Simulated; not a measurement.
# From LDA to G0W0: Si7H4C7 (hydrogen-terminated (110) film, 7 layers)

How far does one-shot GW move the LDA gap of Si7H4C7 (hydrogen-terminated (110) film, 7 layers)?

Calculated with an electronic-structure code; LDA, then G0W0 on it, plane waves, PAW.

### Step 1. Set-up

The cell holds 18 atoms: 7 Si, 7 C and 4 H. Cell: a = 3.083 Å, b = 4.360 Å, c = 46.400 Å, α = 90.0°, β = 90.0°, γ = 90.0°. It derives from SiC. Vacuum lies along c.

The structure was relaxed with LDA (ions only). The runs that relaxed it are not among those shown. The Coulomb interaction is cut off across the vacuum.

The logs state that the PAW files were generated under PBE.

### Step 2. Bands along the symmetry lines

Levels along a band path and on the mesh show where this functional puts the band edges.

This step: DFT, LDA, plane waves, PAW; PAW set soft_1.

input.yaml reads:

```yaml
crystal:
  lattice:
    - [3.082985566, 0.0, 0.0]
    - [0.0, 4.36, 0.0]
    - [0.0, 0.0, 46.4]
  atoms:
    - { symbol: Si, position: [1.0, 0.0035293473, 0.4016300998] }
    - { symbol: C, position: [1.0, 0.7496128817, 0.4341628945] }
    - { symbol: Si, position: [0.5, 0.5020088762, 0.4342194752] }
    - { symbol: C, position: [0.5, 0.2437109954, 0.4020203455] }
    - { symbol: Si, position: [0.0, 0.0013124011, 0.4670860702] }
    - { symbol: C, position: [1.0, 0.7500133688, 0.5] }
    - { symbol: Si, position: [0.5, 0.50094955, 0.5] }
    - { symbol: C, position: [0.5, 0.2501481769, 0.4670861775] }
    - { symbol: Si, position: [1.0, 0.0013124011, 0.5329139298] }
    - { symbol: C, position: [1.0, 0.7496128817, 0.5658371055] }
    - { symbol: Si, position: [0.5, 0.5020088762, 0.5657805248] }
    - { symbol: C, position: [0.5, 0.2501481769, 0.5329138225] }
    - { symbol: Si, position: [1.0, 0.0035293473, 0.5983699002] }
    - { symbol: C, position: [0.5, 0.2437109954, 0.5979796545] }
    - { symbol: H, position: [1.0, 0.8082148057, 0.3748208062] }
    - { symbol: H, position: [0.5, 0.3880131414, 0.3823606718] }
    - { symbol: H, position: [1.0, 0.8082148057, 0.6251791938] }
    - { symbol: H, position: [0.5, 0.3880131414, 0.6176393282] }
  periodic: [true, true, false]
kpoints:
  mp_grid: { grid: [6, 4, 1] }
  band_path:
    path: [[0, 0, 0], [0.5, 0, 0], [0.5, 0.5, 0], [0, 0.5, 0], [0, 0, 0]]
    npoints: 10
hamiltonian:
  xc: lda
  pseudopotentials: { kind: paw, paw: { folder: soft_1 }, xc_functional: pbe }
scf:
  occupations: { method: fermi_dirac, width: 0.02 }
  n_extra_bands: 10
output:
  eigenvalues: true
  write_density: true
  write_potential: true
  elf: true
  volumetric_format: npy
```

Command:

```bash
$ dft run input.yaml --threads 3 --pin off --max-ram 92160MiB --backend cuda --events-out ev --progress --plain --runs-dir out --devices 1 --max-vram 13GiB
```

Numbers of over 12 decimals in the logs are rounded to 6 here.

The log of the run:

```text
scf.n_extra_bands = 10 over 30 filled bands (N_el = 60.0): the run solves 40 bands
GPUs: using 1 of 1 available (devices: 1).
Engine: dft, x86_64-unknown-linux-gnu
Pseudopotentials: kind: paw
Pseudopotential: Si, paw, valence charge 4, recommended cutoff 420 eV (normal), soft_1/Si.paw
Pseudopotential: C, paw, valence charge 4, recommended cutoff 420 eV (normal), soft_1/C.paw
Pseudopotential: H, paw, valence charge 1, recommended cutoff 420 eV (normal), soft_1/H.paw
Functional definition: SPW92
  exchange = slater_x
  correlation = pw_c
device memory: the entry about to start is reckoned to put 6.1 GiB on a device that reports 47.2 GiB free (of which the cap on the GPU budget leaves the run 13.0 GiB)
GPU FFT provider: cuFFT
GPU libraries: cuBLAS 13.8.2, cuFFT 12.4.0, cuSOLVER 12.3.4
Crystal: 18 atoms, lattice volume = 623.700 Å³
Basis set: ecut = 420 eV, 12151 PW (Γ)
Bands: 40, of which v1, the nominal top of the filled ones, is band 30 counted from 1 (29 counted from 0)
Symmetry: 4 space group operations
Space group: Pmm2 (ITA 25), of the structure as read, at distance tolerance 8.5e-5 Å
k-points: 12 of 24 (time reversal used)
Non-local potential: Si, projectors of the file, l = 0: 2, l = 1: 2, l = 2: 1
Non-local potential: C, projectors of the file, l = 0: 2, l = 1: 2, l = 2: 1
Non-local potential: H, projectors of the file, l = 0: 2, l = 1: 1
PAW form: soft (Blöchl's): semilocal exchange-correlation on the pseudo side does not see the compensation charge
PAW frozen core: Si, regenerated for the run's functional, and the local potential with it (the file was generated under x = pbe(κ = 0.804, μ = 0.219515), c = pbe(β = 0.066725))
PAW frozen core: C, regenerated for the run's functional, and the local potential with it (the file was generated under x = pbe(κ = 0.804, μ = 0.219515), c = pbe(β = 0.066725))
PAW one-centre angular grid: Si, 110 points (default); XC on 64 Gauss nodes
PAW one-centre angular grid: C, 110 points (default); XC on 64 Gauss nodes
PAW one-centre angular grid: H, 110 points (default); XC on 64 Gauss nodes
Initial density: superposition of atomic densities (neutral atoms: chi_scale 0, normalization atom)
Initial wavefunctions: pseudopotential atomic-orbital guess
GPU buffer pool allocated for 230400 grid points (all kernels)
GPU transforms: local potential and band sums: pruned to the plane-wave sphere, on 24×30×320
Functional: x = slater, c = lda
SCF iter   1: F=—  HF=-6042.611747 eV  |F-HF|=—  |Δ(HF+E_count)|=         —  Δρ=7.67e-2  dr2=4.59e1  ethr=3.10e-3  ⟨swp⟩=14.6  Hψ=4278  notcnv=0  defer=1
preconditioner: auto → Resta (q_TF=auto, 1.847 Å⁻¹)  ε∞=1.9  [insulator: Δε(μ)=3.739 eV  Ē_g=12.191 eV  σ=0.020 eV  W_gap=1.00  n_scr=60 (ndim 8)  ℏωp=11.5 eV  f_vac=0.687  D(μ)=0.00/eV (n_scr^D=0)  ε∞_Penn≈1.9  vacuum switching on, ρ_ref=1.1e-2 e/Å³]
SCF iter   2: F=—  HF=-6028.291227 eV  |F-HF|=—  |Δ(HF+E_count)|=    1.43e1  Δρ=2.35e-2  dr2=2.08e0  ethr=3.10e-3  ⟨swp⟩=7.5  Hψ=1918  notcnv=0  defer=43
SCF iter   3: F=—  HF=-6027.736588 eV  |F-HF|=—  |Δ(HF+E_count)|=   5.55e-1  Δρ=1.04e-2  dr2=4.71e-1  ethr=3.10e-3  ⟨swp⟩=4.8  Hψ=943  notcnv=0  defer=40
SCF iter   4: F=—  HF=-6027.636529 eV  |F-HF|=—  |Δ(HF+E_count)|=   1.00e-1  Δρ=1.75e-3  dr2=1.59e-1  ethr=7.84e-4  ⟨swp⟩=7.0  Hψ=1213  notcnv=0  defer=57
SCF iter   5: F=—  HF=-6027.605151 eV  |F-HF|=—  |Δ(HF+E_count)|=   3.14e-2  Δρ=6.52e-4  dr2=1.72e-3  ethr=2.66e-4  ⟨swp⟩=6.3  Hψ=1079  notcnv=0  defer=51
SCF iter   6: F=—  HF=-6027.606362 eV  |F-HF|=—  |Δ(HF+E_count)|=   1.21e-3  Δρ=2.86e-4  dr2=6.57e-4  ethr=2.86e-6  ⟨swp⟩=5.0  Hψ=1364  notcnv=0  defer=45
SCF iter   7: F=—  HF=-6027.606290 eV  |F-HF|=—  |Δ(HF+E_count)|=   7.24e-5  Δρ=6.80e-5  dr2=4.56e-5  ethr=1.10e-6  ⟨swp⟩=2.7  Hψ=834  notcnv=0  defer=43
SCF iter   8: F=—  HF=-6027.606244 eV  |F-HF|=—  |Δ(HF+E_count)|=   4.59e-5  Δρ=2.01e-5  dr2=3.10e-6  ethr=7.60e-8  ⟨swp⟩=3.2  Hψ=1033  notcnv=0  defer=43
SCF iter   9: F=—  HF=-6027.606244 eV  |F-HF|=—  |Δ(HF+E_count)|=   2.37e-7  Δρ=8.18e-6  dr2=3.96e-7  ethr=5.16e-9  ⟨swp⟩=3.4  Hψ=1053  notcnv=0  defer=43
SCF iter  10: F=-6027.606244 eV  HF=-6027.606244 eV  |F-HF|=3.59e-9  |Δ(HF+E_count)|=   3.08e-8  Δρ=1.33e-6  dr2=1.28e-8  ethr=1.67e-10  ⟨swp⟩=37.8  Hψ=3954  notcnv=0
SCF 1 converged in 10 iterations: F = -6027.606244 eV  dr2 = 1.28e-8
  greatest PAW one-centre occupation: 0.644 electrons in one spin orbital (limit 2), on the C atom at site 13 (counted from 0), in its partial waves of l = 0
device memory: the entry about to start is reckoned to put 4.5 GiB on a device that reports 54.9 GiB free (of which the cap on the GPU budget leaves the run 13.0 GiB)
NSCF: frozen V_eff on 41 k-points
WARN: The output density's exchange-correlation potential varies sharply where the density is thin. Do not read a vacuum level from v_tot or v_xc, or from such a field of the output density. On a cell that repeats whose density bears no net charge and no dipole along the vacuum's axis use v_es (v_loc + v_h of the components); under efield.dipole_correction with no amplitude use v_es + v_field, which holds any externa [...]
SCF converged after 10 iterations
Free energy (F): -6027.606244 eV
Harris-Foulkes:  -6027.606244 eV  (|F-HF|=3.59e-9)
Internal energy: -6027.606244 eV  (E = F + TS)
E sigma→0 (E₀):  -6027.606244 eV
Fermi energy:    -4.420590 eV
--- Per-component energies (eV) ---
  E_band       = -663.545455
  E_kinetic    = 986.781335
  E_local      = -189256.304800  (includes V_loc(G=0)·N_el)
  E_nonlocal   = 334.324513
  E_hartree    = 94077.267729
  E_xc         = -767.630819
  E_vxc        = -804.557669  (∫ρ·V_xc dr)
  E_paw        = -4045.811430  (= ΣΔE_a)
  E_vpaw       = -78.302667  (= ΣTr[D̂ρ^β])
  E_aug_tail   = -0.003607  (compensation charges beyond the density's cutoff)
  E_ewald      = 92642.740693
  E_core_change = 1.030143  (= ΣΔE_core)
  E_smearing   = -0.000000  (= −TS)
  E_closure    = 0.000000  (closes the sum)
  Σ components = -6027.606244   (vs F -6027.606244, Δ=0.00e0)
--- Band table (eV; the first three rows and the last of 12) ---
  k-point 0: bands = [... 26 lower, -5.6229, -5.5929, -5.4485, -5.3043, -3.4244, -2.3828, -1.4434 (-1.4434°), -0.9925 (-0.9925°), ... 6 higher]
  k-point 1: bands = [... 26 lower, -5.9444, -5.9072, -5.8972, -5.8181, -2.7585, -1.7991, -0.9884 (-0.9884°), -0.6312 (-0.6313°), ... 6 higher]
  k-point 2: bands = [... 26 lower, -6.4879, -6.4664, -6.3450, -6.3172, -1.1037, -0.8627, -0.6433, -0.2320, ... 6 higher]
  k-point 11: bands = [... 26 lower, -6.8372, -6.6204, -6.6068, -6.5708, -0.3779, -0.3372, -0.2010, 0.1246, ... 6 higher]
  ° read free of the cell's end (the report's vacuum.weakly_bound_levels)
  °? not known for the slab's own: over its row's bound_up_to_ev there, or no deeper under its free states than its continued_xc_part_ev in size
```

Wall time 18 s (1 × NVIDIA H100 80GB HBM3 (shared by 6 runs) with 3 threads of AMD EPYC 7R13 (Zen 3), shared host); peak memory 1.1 GiB.

In the SCF lines HF is the Harris–Foulkes energy and dr2 the Hartree energy of the density residual, in eV; the loop may stop once dr2 is under the threshold and the program's other checks hold. Hψ counts applications of the Hamiltonian.

Numbers from this step:

```
filled bands                    : 30
gap                             : 1.767 eV
valence top at                  : Γ
conduction bottom at            : X
least direct gap                : 1.880 eV
cell height                     : 46.4 Å
thickness between outer atoms   : 11.62 Å
ionisation potential (top face) : 5.304 eV
electron affinity (top face)    : 3.537 eV
```

Over mesh and path the gap is 1.767 eV, from k = Γ to k = (0.500, 0.000, 0.000). The least direct gap found is 1.880 eV, at k = Γ. The program's warnings for this run: xc potential rough in thin density.

Electronic bands along the path, in eV, zero at the top of the highest nominally filled band:

```csv
point,band 27,band 28,band 29,band 30,band 31,band 32,band 33,band 34
Γ,-0.32,-0.29,-0.14,0.00,1.88,2.92,3.86,4.31
halfway,-1.78,-1.64,-1.38,-0.47,3.53,3.76,3.79,4.21
X,-2.76,-2.48,-1.60,-1.49,1.77,2.06,2.92,3.64
halfway,-2.25,-2.03,-1.53,-1.39,3.13,3.21,3.68,3.72
S,-1.53,-1.32,-1.30,-1.27,4.93,4.97,5.10,5.43
halfway,-1.27,-1.20,-1.19,-1.13,5.01,5.15,5.31,5.49
Y,-1.18,-1.16,-1.04,-1.01,4.20,4.44,4.66,5.07
halfway,-0.64,-0.60,-0.59,-0.51,2.55,3.51,4.32,4.67
Γ,-0.32,-0.29,-0.14,0.00,1.88,2.92,3.86,4.31
```

Electrostatic potential energy in the cb plane at fractional x = 0.000, with atoms of Si and C and H within 0.2 Å of it. With pseudopotentials it is smooth inside the atoms' cores, unlike the true potential.

Ten even steps from '0' (-42 eV) to '9' (0 eV), each cell a mean:
```
99999999999999999999761221677731304777503127
99999999999999999996145225510363246201642364
99999999999999999997368888300178886000588872
99999999999999999999999999610489997201799985
99999999999999999999999999877899999878999998
99999999999999999999999999999999999999999999
99999999999999999999999999999999999999999999
99999999999999999999999889999998899999998899
99999999999999999999987557899876568899875678
99999999999999999999972002789840015898610037
99999999999999999999860551588722713888416416
```
Columns run along c (16.0 Å, from fractional 0.22 to 0.56 of the cell; values clipped at the 3rd and 97th percentile), rows up along b (4.4 Å). Atoms in or near the plane, at fractional coordinates: Si at (0.40, 0.00), C at (0.43, 0.75), Si at (0.47, 0.00), C at (0.50, 0.75), Si at (0.53, 0.00), H at (0.37, 0.81).

ELF in the cb plane at fractional x = 0.000, with atoms of Si and C and H within 0.2 Å of it. It is the smooth field of the valence electrons, not physical close to the nuclei.

Values in units of 1e-1, 6 rows by 16 columns, each cell a mean:
```
0.0 0.0 0.0 0.0 0.0 3.5 9.5 9.9 6.0 8.1 7.6 5.5 8.0 7.5 5.8 7.8
0.0 0.0 0.0 0.0 0.0 3.3 9.4 9.9 5.6 6.5 4.0 4.8 6.5 3.8 5.0 6.4
0.0 0.0 0.0 0.0 0.0 0.4 2.9 3.7 0.8 4.0 6.3 1.3 3.6 6.4 1.5 3.3
0.0 0.0 0.0 0.0 0.0 0.0 0.0 0.2 0.6 0.9 1.6 0.7 0.9 1.7 0.7 0.8
0.0 0.0 0.0 0.0 0.0 0.0 0.1 0.9 3.0 1.9 0.8 2.9 2.0 0.8 2.8 2.1
0.0 0.0 0.0 0.0 0.0 0.5 3.6 5.5 3.0 3.6 4.2 2.9 3.6 4.1 3.0 3.5
```
Columns run along c (16.0 Å, from fractional 0.22 to 0.56 of the cell), rows up along b (4.4 Å). Atoms in or near the plane, at fractional coordinates: Si at (0.40, 0.00), C at (0.43, 0.75), Si at (0.47, 0.00), C at (0.50, 0.75), Si at (0.53, 0.00), H at (0.37, 0.81).

(Continued in part 2 of 2.)

[Paths, hosts, dates, memory and timing lines, banners, echoed tables and standing remarks are left out of the program output.]

[Logs are printed without paths, hosts, clocks, repeated set-up lines and the standing remarks that a program may print on its own settings, such as how far it seeks lower states.]

[Runs of the session that timed out or met a known fault of the program may be left out.]

[Cells called generated may have been cut or substituted from an entry of the Crystallography Open Database or the Materials Project.]

[Hosts, paths, dates, database ids (printed as entryN), source tags and the programs' standing remarks are cut or masked in the printed files.]
